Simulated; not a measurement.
# Calculated records

### TiO2(101) slab with HCOO (112 atoms): support functions against a reference

The cell holds 112 atoms: 36 Ti, 74 O, 1 C and 1 H. Its edges and angles: a = 11.355 Å, b = 10.239 Å, c = 25.026 Å, α = 90.0°, β = 90.0°, γ = 90.0°. It derives from TiO2 (anatase). anatase TiO2 (cell 3.785, 3.785, 9.514, 90, 90, 90), (101) slab of 3 repeat layers, 3 x 1 surface cells, 12 A of vacuum; atoms within 3.17 A of the bottom held; 1 HCOO on bridge sites; displaced by a Gaussian of 0.03 A. Regions: slab, 108 atoms (36 Ti and 72 O); HCOO adsorbates, 4 atoms (1 C, 2 O and 1 H). Vacuum lies along c.

```
method                                        : Kohn-Sham DFT, PBE+D3(BJ), PAW (set soft_2), plane waves (and 2 further levels or steps)
program                                       : unnamed code
settings of one run                           : cutoff 420 eV, 1×1×1 k-mesh, Fermi-Dirac occupations, smearing width 0.025 eV, threads 4, repeats 1×1×1, PAW set soft 2
cost                                          : 12 runs, 74 min in all on 4 threads of Arm Neoverse V1, shared host (the runs of this entry)
notes                                         : This run has no spin polarisation although its electron count is odd. One k-point samples the zone, so gaps and level spacings can miss the band edges. The program’s warnings: xc potential rough in thin density. Levels near the Fermi energy are neither full nor empty under the smearing, so no gap is quoted. The geometry was built by rule, was displaced at random and isn’t relaxed at this level: its force components are 1.2 eV/Å r.m.s. Beside vacuum, support functions can miss their usual error bounds without a warning. The main run has no spin polarisation, so moments on Ti can’t form in it, and no Hubbard term. [rest of the remark cut]
free energy per atom                          : -1182.0917 eV/atom
r.m.s. force component                        : 1.181 eV/Å
potential in mid-vacuum, over the Fermi level : 5.9 eV
wall time of the 10 DFT runs                  : 74 min
```

Against plane waves at 750 eV, the forces differ by 0.39 meV/Å (0.033 %) with support functions medium, and by 0.34 meV/Å in the closest run (support functions medium, radius 4.37 Å). At 112 atoms the fastest of the runs at a preset level, support functions low, takes 0.86 times the time of plane waves, in 21 SCF cycles against 54.

[Logs are printed without paths, hosts, clocks, repeated set-up lines and the standing remarks that a program may print on its own settings, such as how far it seeks lower states.]

[Hosts, paths, dates, database ids (printed as entryN), source tags and the programs' standing remarks are cut or masked in the printed files.]
